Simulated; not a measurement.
System: P (puckered monolayer).

The cell holds 4 atoms: 4 P. Its edges and angles: a = 4.444 Å, b = 3.283 Å, c = 27.400 Å, α = 90.0°, β = 90.0°, γ = 90.0°. Vacuum lies along c.

```
P
1.0
     4.44437    0.00000    0.00000
     0.00000    3.28270    0.00000
     0.00000    0.00000   27.40000
P
4
Cartesian
  0.3683 0.0000 14.7564
  1.8539 1.6413 14.7564
  2.5905 1.6413 12.6436
  4.0760 0.0000 12.6436
```

The structure was relaxed with PBEsol. The runs that relaxed it are not among those shown. PAW set soft_2, made with PBE.

Gaps computed with an electronic-structure code without a self-energy: PBEsol 0.70 eV, r2SCAN 0.92 eV and PBE0 2.11 eV.

Q: What gap should G0W0 on PBEsol give (6×8×1 mesh, 1047 empty bands, screening to 110 eV, default PAW files)?

About 1.51 eV: on its mesh the run moves the gap from 0.71 eV by +0.80 eV. Among the scalar-relativistic levels given, r2SCAN is nearest (−0.59 eV). Bands and cutoff are finite, so the gap is not at the basis limit. The miss can reach some tenths of an eV and take either sign; the mesh is an error of its own. The mesh in the plane is coarse for a sheet; gap and any exciton binding can still move on denser ones.

Measured cost of this study's runs, whether or not they are used above (P, 4 atoms), all on 1 × NVIDIA H100 80GB HBM3 (shared by up to 6 runs) with 2 threads of AMD EPYC 7R13 (Zen 3), shared host:

| run | level | k-mesh | cutoff | empty bands | screening cutoff | frequencies | wall time |
| --- | --- | --- | --- | --- | --- | --- | --- |
| SCF and bands | PBEsol | 4×6×1 | 420 eV | – | – | – | 3.8 s |
| G0W0 | PBEsol | 6×8×1 | 420 eV | 1047 | 110 eV | contour deformation | 99 s |
| SCF and bands | r2SCAN | 6×8×1 | 500 eV | – | – | – | 5.3 s |
| SCF and bands | PBE0 | 4×6×1 | 420 eV | – | – | – | 15 s |

[Paths, hosts, dates, memory and timing lines, banners, echoed tables and standing remarks are left out of the program output.]

[Logs are printed without paths, hosts, clocks, repeated set-up lines and the standing remarks that a program may print on its own settings, such as how far it seeks lower states.]

[Runs of the session that timed out or met a known fault of the program may be left out.]

[Cells called generated may have been cut or substituted from an entry of the Crystallography Open Database or the Materials Project.]

[Hosts, paths, dates, database ids (printed as entryN), source tags and the programs' standing remarks are cut or masked in the printed files.]
